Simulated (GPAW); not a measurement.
Records of electronic-structure calculations.

```json
{"subject": "Core-hole calculation of the O K edge in wurtzite (ZnO)₁₋ₓ(CdO)ₓ at x = 0", "lattice_ang": [[6.5, 0.0, 0.0], [0.0, 5.6292, 0.0], [0.0, 0.0, 5.207]], "atoms": [["Zn", 0.0, 0.0, 0.0], ["O", 0.0, 0.3333, 0.1201], ["Zn", 0.0, 0.3333, 0.5], ["O", 0.0, 0.0, 0.6201], ["Zn", 0.25, 0.5, 0.0], ["O", 0.25, 0.8333, 0.1201], ["Zn", 0.25, 0.8333, 0.5], ["O", 0.25, 0.5, 0.6201], ["Zn", 0.5, 0.0, 0.0], ["O", 0.5, 0.3333, 0.1201], ["Zn", 0.5, 0.3333, 0.5], ["O", 0.5, 0.0, 0.6201], ["Zn", 0.75, 0.5, 0.0], ["O", 0.75, 0.8333, 0.1201], ["Zn", 0.75, 0.8333, 0.5], ["O", 0.75, 0.5, 0.6201]], "method": "X-ray absorption from dipole matrix elements to empty bands, plane-wave PAW LDA (and 2 further levels or steps)", "program": "GPAW 26.7.0", "settings_of_one_run": "absorber element O, edge K, core hole XCH, cutoff 500 eV, 3×3×3 k-mesh, smearing width 0.04 eV, charge keyword -1 e, hole distance 5.207 Å, k mesh spectrum 4×4×4, empty bands 99, core width tabulated 0.1559 eV", "cost": "6 runs, 7.2 min in all on 4 MPI ranks of Arm Neoverse V2, shared host (the runs of this entry)", "notes": "The holes are only 5.2 Å apart, so the shape is probably not converged with cell size; no larger cell was run here. The mesh is coarse (0.30 Å⁻¹ between points), so small maxima may be mesh ripples.", "results": {"absorber_and_edge": "O K, atom 2 of the ground-state input (counted from 1)", "surroundings": "4 Zn at 1.98 Å (tetrahedral)", "highest_intensity_below_16_ev": "6.9 eV above the zero, height 3.10", "photon_energy_of_the_zero_with_the_added_terms": "526.1 eV (raw 534.9 eV; LDA puts this hole about 4 eV below PBE, itself good to a few eV)"}}
```

[Logs are printed without paths, hosts, clocks, repeated set-up lines and the standing remarks that a program may print on its own settings, such as how far it seeks lower states.]

[Hosts, paths, dates, database ids (printed as entryN), source tags and the programs' standing remarks are cut or masked in the printed files.]

[Lists of maxima count a maximum above −3 eV only where it reaches 4 % of the highest in the window and stands out from its surroundings by 2 % of it (1.5 % where it reaches 55 %); shoulders and weaker maxima are passed over, and of the rest the first, up to two pre-edge ones and the few strongest are named.]
